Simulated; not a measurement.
**SrZrO3 (model cell, started as cubic perovskite with Zr in the octahedra): the cell at rest**

Wanted: the relaxed cell of SrZrO3 (model cell, started as cubic perovskite with Zr in the octahedra).

Program: an electronic-structure code. Level of theory: DFT PBEsol, scalar-relativistic, plane waves, PAW; PAW set soft_1. Results are calculated unless marked as measured.

The structure was built from a prototype and need not be the compound's stable phase.

### Step 1. The structure

It takes space group Pm-3m (No. 221, cubic). The conventional cell has a = 4.130 Å, b = 4.130 Å, c = 4.130 Å, α = 90.00°, β = 90.00°, γ = 90.00°. Nearest to Sr lie 12 O at 2.92 Å. Nearest to Zr lie 6 O at 2.06 Å. Nearest to O lie 2 Zr at 2.06 Å and 4 Sr at 2.92 Å. Farther neighbours and most contacts between anions are not listed.

Coordinates:

```cif
data_structure
_symmetry_space_group_name_H-M 'P 1'
_symmetry_Int_Tables_number 1
_cell_length_a 4.1300
_cell_length_b 4.1300
_cell_length_c 4.1300
_cell_angle_alpha 90.000
_cell_angle_beta 90.000
_cell_angle_gamma 90.000
_cell_volume 70.44
loop_
_atom_site_label
_atom_site_type_symbol
_atom_site_fract_x
_atom_site_fract_y
_atom_site_fract_z
_atom_site_occupancy
Sr1 Sr 0.00000 0.00000 0.00000 1
Zr2 Zr 0.50000 0.50000 0.50000 1
O3 O 0.50000 0.50000 0.00000 1
O4 O 0.50000 0.00000 0.50000 1
O5 O 0.00000 0.50000 0.50000 1
```

### Step 2. A coarse first look

First a cheap look: the gap decides the mesh and the occupations, the pressure tells how far the cell has to move.

input.yaml

```yaml
crystal:
  lattice:
    - [4.13, 0.0, 0.0]
    - [0.0, 4.13, 0.0]
    - [0.0, 0.0, 4.13]
  atoms:
    - { symbol: Sr, position: [0.0, 0.0, 0.0] }
    - { symbol: Zr, position: [0.5, 0.5, 0.5] }
    - { symbol: O, position: [0.5, 0.5, 0.0] }
    - { symbol: O, position: [0.5, 0.0, 0.5] }
    - { symbol: O, position: [0.0, 0.5, 0.5] }
kpoints:
  mp_grid: { grid: [4, 4, 4] }
hamiltonian:
  xc: pbesol
  pseudopotentials: { kind: paw, paw: { folder: soft_1 }, xc_functional: pbe }
scf:
  occupations: { method: gaussian, width: 0.1 }
output:
  forces: true
  stress: true
  eigenvalues: true
```

The run is started by

```
dft run input.yaml --threads 4 --pin off --max-ram 16384MiB --backend cpu --events-out ev --progress --plain --runs-dir out
```

Numbers of over 12 decimals in the logs are rounded to 6 here.

The program printed:

```text
Engine: dft, aarch64-unknown-linux-gnu
Pseudopotentials: kind: paw
Pseudopotential: Sr, paw, valence charge 10, recommended cutoff 420 eV (normal), soft_1/Sr.paw
Pseudopotential: Zr, paw, valence charge 12, recommended cutoff 420 eV (normal), soft_1/Zr.paw
Pseudopotential: O, paw, valence charge 6, recommended cutoff 420 eV (normal), soft_1/O.paw
Functional definition: PBEsol
[...]
k-point 0: bands = [... 16 lower, 8.0053, 8.7732, 8.7732, 8.7732, 12.3412, 12.3412, 12.3412, 13.5466, ... 1 higher]
  k-point 1: bands = [... 16 lower, 7.5193, 7.6500, 8.6760, 8.6760, 12.5433, 13.5835, 13.5835, 14.5573, ... 1 higher]
  k-point 2: bands = [... 16 lower, 7.1532, 7.3464, 8.6314, 8.6314, 12.7892, 14.9711, 14.9711, 15.4039, ... 1 higher]
  k-point 9: bands = [... 16 lower, 5.5258, 9.0350, 9.0350, 9.0350, 15.1516, 15.1516, 15.1516, 16.3950, ... 1 higher]
[key lines of the parts left out:]
SCF converged after 8 iterations
Free energy (F): -9312.348995 eV
Fermi energy:    10.688099 eV
P = ⅓ Tr σ = 0.0153 GPa (0.153 kbar)
```

Run time: 1.2 s. Hardware: 4 threads of Arm Neoverse V1, shared host; peak memory 0.33 GiB.

A gap read on the k-mesh alone can miss the band edges.

This step gave:

| Property | Result |
| --- | --- |
| pressure | 0.01528 GPa |
| gap on the k-mesh | 3.306 eV |
| volume per atom | 14.09 Å³ |
| direct gap on mesh | 3.568 eV |

The coarse mesh shows a gap of 3.31 eV and a pressure of 0.0 GPa.

### Step 3. Relaxation

The cell and atoms are relaxed, since residual forces and stress would shift the frequencies.

input.yaml, the sections that differ from step 2:

```yaml
kpoints:
  mp_grid: { grid: [6, 6, 6] }
scf:
  occupations: { method: gaussian, width: 0.02 }
output:
  forces: true
  stress: true
  eigenvalues: true
  write_density: true
  write_potential: true
  elf: true
  volumetric_format: npy
relax:
  adjacent_minimum: "off"
  f_tol: 0.005
  max_steps: 80
  cell: { stress_tol: 0.05 }
# crystal, hamiltonian: as in step 2
```

The program printed:

```text
[...]
Crystal: 5 atoms, lattice volume = 70.445 Å³
Basis set: ecut = 420 eV, 1357 PW (Γ), exchange–correlation on 60×60×60 points (8 copies of the dense FFT grid, shifted against one another)
Bands: 25, of which v1, the nominal top of the filled ones, is band 20 counted from 1 (19 counted from 0)
Symmetry: 48 space group operations
[...]
k-points: 20 of 216
[...]
SCF iter   1: F=—  HF=-9312.567712 eV  |F-HF|=—  |Δ(HF+E_count)|=         —  Δρ=5.70e-2  dr2=1.52e0  ethr=3.10e-3  ⟨swp⟩=8.6  Hψ=2944  notcnv=0
[...]
SCF iter   8: F=-9312.359290 eV  HF=-9312.359290 eV  |F-HF|=2.05e-9  |Δ(HF+E_count)|=   1.46e-7  Δρ=2.42e-6  dr2=2.61e-9  ethr=2.50e-10  ⟨swp⟩=17.1  Hψ=4192  notcnv=0
SCF 1 converged in 8 iterations: F = -9312.359290 eV  dr2 = 2.61e-9
[...]
relax step   1: F+E_penalty+E_count = -9312.35929012 eV  Δ(F+E_penalty+E_count) = +0.000e0 eV  max|allowed force component| = 1.373e-29 eV/Å  Δτ_max = 0.0000 Å  P = -0.013 GPa  Ω = 70.445 Å³  (8 SCF iters, dr2 threshold 1.00e-7 eV, accepted)
[...]
iter 1 solved again at ethr=2.88e-6 eV; its pass at ethr=3.10e-3 eV (dr2=1.15e-3 eV) is discarded
SCF iter   1: F=—  HF=-9312.359271 eV  |F-HF|=—  |Δ(HF+E_count)|=         —  Δρ=7.20e-6  dr2=1.01e-8  ethr=2.88e-6  ⟨swp⟩=3.0  Hψ=4208  notcnv=0
eigensolver tolerance schedule: the retry pair's looser diagonalisation over-reported the residual by 113959.55 of it (diagonalisation noise at an unbounded share of the residual, at the tolerance the schedule requests for it); recorded, not acted on — ethr = c·dr2/N_el stays at c = 1.0e-1
[...]
SCF iter   2: F=—  HF=-9312.359290 eV  |F-HF|=—  |Δ(HF+E_count)|=   1.93e-5  Δρ=3.74e-6  dr2=3.44e-9  ethr=2.53e-11  ⟨swp⟩=4.8  Hψ=1747  notcnv=0
[...]
SCF iter   5: F=-9312.359290 eV  HF=-9312.359290 eV  |F-HF|=5.46e-12  |Δ(HF+E_count)|=  7.46e-11  Δρ=2.02e-7  dr2=9.35e-12  ethr=1.00e-12  ⟨swp⟩=6.0  Hψ=2894  notcnv=0
SCF 2 converged in 5 iterations: F = -9312.359290 eV  dr2 = 9.35e-12
relax step   2: F+E_penalty+E_count = -9312.35929012 eV  Δ(F+E_penalty+E_count) = -5.530e-10 eV  max|allowed force component| = 1.170e-29 eV/Å  Δτ_max = 0.0000 Å  P = -0.013 GPa  Ω = 70.445 Å³  stress off target by 1.28e-2 GPa  SCF on the basis re-selected at this cell (its energy is not comparable with the rows above)  (5 SCF iters)
basis re-selected at this cell: Δ(F+E_penalty+E_count) = -5.530e-10 eV, ΔP = -0.000 GPa vs the last step (what re-selecting the basis moved, of the pressure what is left beyond the Pulay correction that the steps carried, after the strain that the cell walked since its last selection, with what the two solves' SCF thresholds leave and, on support functions, any second-order correction that the steps lacked; it is no  [...]
SCF converged after 5 iterations
Free energy (F): -9312.359290 eV
[...]
Internal energy: -9312.359290 eV  (E = F + TS)
E sigma→0 (E₀):  -9312.359290 eV
Fermi energy:    10.688366 eV
[...]
--- Stress (GPa, compression-positive) ---
       -0.012808       0.000000       0.000000
        0.000000      -0.012808       0.000000
        0.000000       0.000000      -0.012808
  P = ⅓ Tr σ = -0.0128 GPa (-0.128 kbar)
--- Band table (eV; the first three rows and the last of 20) ---
  k-point 0: bands = [... 16 lower, 8.0028, 8.7705, 8.7705, 8.7705, 12.3445, 12.3445, 12.3445, 13.5455, ... 1 higher]
  k-point 1: bands = [... 16 lower, 7.8174, 7.9541, 8.7094, 8.7094, 12.4415, 12.9704, 12.9704, 14.1030, ... 1 higher]
  k-point 2: bands = [... 16 lower, 7.3200, 7.4909, 8.6482, 8.6482, 12.6632, 14.2325, 14.2325, 14.9659, ... 1 higher]
  k-point 19: bands = [... 16 lower, 5.5247, 9.0322, 9.0322, 9.0322, 15.1509, 15.1509, 15.1509, 16.3987, ... 1 higher]
--- Relaxed structure (1 steps of the walk, 1 accepted, 1 SCFs on fresh bases) ---
  F+E_penalty+E_count = -9312.35929012 eV   max|allowed force component| = 1.170e-29 eV/Å   (the final SCF, on the basis selected at the relaxed cell)
  cell:  # Å, volume = 70.4450 Å³
    - [4.13, 0.0, 0.0]
    - [0.0, 4.13, 0.0]
    - [0.0, 0.0, 4.13]
  atoms:
    - { symbol: Sr, position: [0.0, 0.0, 0.0] }
    - { symbol: Zr, position: [0.5, 0.5, 0.5] }
    - { symbol: O, position: [0.5, 0.5, 0.0] }
    - { symbol: O, position: [0.5, 0.0, 0.5] }
    - { symbol: O, position: [0.0, 0.5, 0.5] }
```

Run time: 1.9 s. Hardware: 4 threads; peak memory 0.38 GiB; 6.4 s of CPU time.

Little changed from the start: no atom moved by 0.005 Å and no cell edge by 0.1 %.

Numbers from this step:

```yaml
pressure: -0.01281 GPa
gap_on_the_k_mesh: 3.312 eV
direct_gap_on_mesh: 3.574 eV
```

ELF in the ac plane at fractional y = 0.500, with atoms of Zr and O within 0.2 Å of it. It is the smooth field of the valence electrons, not physical close to the nuclei.

Ten even steps from '_' (0.02) to '@' (0.81), each cell a mean:
```
____..==%%@@%%##@@@@##--____
______::##@@@@@@@@@@++..____
==--..__::==++++++--..__..--
####--..__..--==--..__..++##
@@@@##::::**@@@@%%++..--@@@@
%%@@%%--++@@%%##@@%%--++@@@@
==%%@@==**@@++::##@@==++@@##
**@@@@--++@@**++%%@@--++@@%%
@@@@##::--##@@@@@@**..==@@@@
@@%%++....--++**++::__::##%%
++==..__..::--==--::..__::==
....__..++##@@@@%%##--..__..
____..==%%@@@@%%@@@@##--____
____..++@@@@**==%%@@##==____
```
Columns run along a (4.1 Å), rows up along c (4.1 Å). Atoms in or near the plane, at fractional coordinates: Zr at (0.50, 0.50), O at (0.50, 0.00), O at (0.00, 0.50).

Valence density in the ac plane at fractional y = 0.500, with atoms of Zr and O within 0.2 Å of it. It is the smooth field of the valence electrons, not physical close to the nuclei.

Ten even steps from '_' (0.0 e/Å³) to '@' (7.6 e/Å³), each cell a mean:
```
__________::**##==..________
__________..::--::__________
______________..____________
____________....____________
::..______..----::..______..
++--..__..--++++==::____::==
@@**::__..==++++++--....--##
%%++..__..--++++++--..__::**
::..______..--==--..____..::
____________......__________
____________________________
____________..::..__________
__________..++**--..________
__________::%%@@++::________
```
Columns run along a (4.1 Å), rows up along c (4.1 Å). Atoms in or near the plane, at fractional coordinates: Zr at (0.50, 0.50), O at (0.50, 0.00), O at (0.00, 0.50).

Electrostatic potential energy in the ac plane at fractional y = 0.500, with atoms of Zr and O within 0.2 Å of it. With pseudopotentials it is smooth inside the atoms' cores, unlike the true potential.

Ten even steps from '0' (-48 eV) to '9' (14 eV), each cell a mean:
```
99999632479999
99999854699999
99999988899999
99998766789999
67997421258997
34885200027864
13684100016842
23784100026853
56986311247986
99998644578999
99999888899999
99999976899999
99999633479999
99999521369999
```
Columns run along a (4.1 Å; values clipped at the 3rd and 97th percentile), rows up along c (4.1 Å). Atoms in or near the plane, at fractional coordinates: Zr at (0.50, 0.50), O at (0.50, 0.00), O at (0.00, 0.50).

In this step the volume went from 14.09 to 14.09 Å³/atom.

### Step 4. Relaxing to small forces for the phonons

Phonons need a cell at rest on their own settings, so the relaxation is repeated with tight tolerances on forces and stress, using the mesh and the filling of the phonon run that follows.

input.yaml, the sections that differ from step 3:

```yaml
kpoints:
  mp_grid: { grid: [8, 8, 8] }
scf:
  occupations: { method: fixed }
relax:
  adjacent_minimum: "off"
  f_tol: 0.001
  max_steps: 60
  cell: { stress_tol: 0.01 }
# crystal, hamiltonian, output: as in step 3
```

The program printed:

```text
[...]
Crystal: 5 atoms, lattice volume = 70.445 Å³
Basis set: ecut = 420 eV, 1357 PW (Γ), exchange–correlation on 60×60×60 points (8 copies of the dense FFT grid, shifted against one another)
Bands: 25, of which v1, the nominal top of the filled ones, is band 20 counted from 1 (19 counted from 0)
[... 1 set-up line as in the run before ...]
[...]
k-points: 35 of 512
[...]
--- Relaxed structure (2 steps of the walk, 2 accepted, 1 SCFs on fresh bases) ---
[...]
cell:  # Å, volume = 70.4372 Å³
    - [4.129847, 0.0, 0.0]
    - [0.0, 4.129847, 0.0]
    - [0.0, 0.0, 4.129847]
  atoms:
    - { symbol: Sr, position: [0, 0, 0] }
    - { symbol: Zr, position: [0.500000, 0.500000, 0.500000] }
    - { symbol: O, position: [0.500000, 0.500000, 0] }
    - { symbol: O, position: [0.500000, 0, 0.500000] }
    - { symbol: O, position: [0, 0.500000, 0.500000] }
[key lines of the parts left out:]
SCF converged after 6 iterations
Free energy (F): -9312.359530 eV
Fermi energy:    9.033474 eV
P = ⅓ Tr σ = 0.0047 GPa (0.047 kbar)
```

It took 4 s on 4 threads; peak memory 0.4 GiB.

Little changed from the start: no atom moved by 0.005 Å and no cell edge by 0.1 %.

This step gave:

* pressure: 0.004691 GPa
* gap on the k-mesh: 3.313 eV

Electrostatic potential energy in the ac plane at fractional y = 0.500, with atoms of Zr and O within 0.2 Å of it. With pseudopotentials it is smooth inside the atoms' cores, unlike the true potential.

Values in eV, 14 rows by 14 columns, each cell a mean:
```
 13  13  14  14  11  -9 -27 -31 -22  -2  14  14  14  13
 13  14  14  14  12   5 -13 -18  -7   8  13  14  14  14
 14  14  14  13  11   8   5   4   7   9  12  13  14  14
 14  14  13  11   7   1  -7  -9  -4   3   9  12  13  14
 -6   1  10   8  -3 -19 -34 -37 -30 -15   3   9   8  -2
-26 -20   2   5 -14 -34 -46 -47 -43 -30  -4   7  -7 -22
-38 -28  -7   2 -20 -41 -48 -48 -47 -37  -9   4 -18 -31
-32 -25  -3   4 -17 -38 -48 -48 -46 -34  -7   5 -13 -27
-14  -5   9   7  -6 -24 -38 -41 -34 -19   1   8   5  -9
 10  12  12  10   4  -6 -17 -20 -14  -3   7  11  12  11
 14  14  14  12  10   7   4   2   5   8  11  13  14  14
 14  14  14  14  12   9  -3  -7   2  10  13  14  14  14
 13  13  14  14  12  -5 -25 -28 -20   1  14  14  14  13
 13  13  14  14  10 -14 -32 -38 -26  -6  14  14  13  13
```
Columns run along a (4.1 Å; values clipped at the 3rd and 97th percentile), rows up along c (4.1 Å). Atoms in or near the plane, at fractional coordinates: Zr at (0.50, 0.50), O at (0.50, 0.00), O at (0.00, 0.50).

Valence density in the ac plane at fractional y = 0.500, with atoms of Zr and O within 0.2 Å of it. It is the smooth field of the valence electrons, not physical close to the nuclei.

Ten even steps from '0' (0.0 e/Å³) to '9' (7.6 e/Å³), each cell a mean:
```
00000267410000
00000123200000
00000001000000
00000011000000
21000133210001
53101355420024
96201455531137
85101355531026
21000134310012
00000011100000
00000000000000
00000012100000
00000156310000
00000289520000
```
Columns run along a (4.1 Å), rows up along c (4.1 Å). Atoms in or near the plane, at fractional coordinates: Zr at (0.50, 0.50), O at (0.50, 0.00), O at (0.00, 0.50).

ELF in the ac plane at fractional y = 0.500, with atoms of Zr and O within 0.2 Å of it. It is the smooth field of the valence electrons, not physical close to the nuclei.

Ten even steps from '_' (0.02) to '@' (0.81), each cell a mean:
```
____..==%%@@%%##@@@@##--____
______::##@@@@@@@@@@++..____
==--..__::==++++++--..__..--
####--..__..--==--..__..++##
@@@@##::::**@@@@%%++..--@@@@
%%@@%%--++@@%%##@@%%--++@@@@
==%%@@==**@@++::##@@==++@@##
**@@@@--++@@**++%%@@--++@@%%
@@@@##::--##@@@@@@**..==@@@@
@@%%++....--++**++::__::##%%
++==..__..::--==--::..__::==
....__..++##@@@@%%##--..__..
____..==%%@@@@%%@@@@##--____
____..++@@@@**==%%@@##==____
```
Columns run along a (4.1 Å), rows up along c (4.1 Å). Atoms in or near the plane, at fractional coordinates: Zr at (0.50, 0.50), O at (0.50, 0.00), O at (0.00, 0.50).

The forces vanish by symmetry and the pressure is 0.005 GPa, within the tolerances set. The cell now holds 14.09 Å³/atom.

### Step 5. Results

```yaml
space_group_after_relaxation_within_0p01_a: Pm-3m
lattice_constant_a: 4.130 Å
lattice_constant_b: 4.130 Å
lattice_constant_c: 4.130 Å
volume_per_atom: 14.1 Å³
gap_on_the_k_mesh: 3.31 eV
```

In words: The forces vanish by symmetry and the pressure is 0.005 GPa, within the tolerances set. The cell now holds 14.09 Å³/atom. The relaxation keeps the symmetry of its start, so it says nothing on stability against lower symmetry. The PAW files were made for PBE and serve the other functionals too. The starting cell was built on a prototype and not taken from a measurement, so the phase need not exist.

[Logs are printed without paths, hosts, clocks, repeated set-up lines and the standing remarks that a program may print on its own settings, such as how far it seeks lower states.]

[Hosts, paths, dates, database ids (printed as entryN), source tags and the programs' standing remarks are cut or masked in the printed files.]
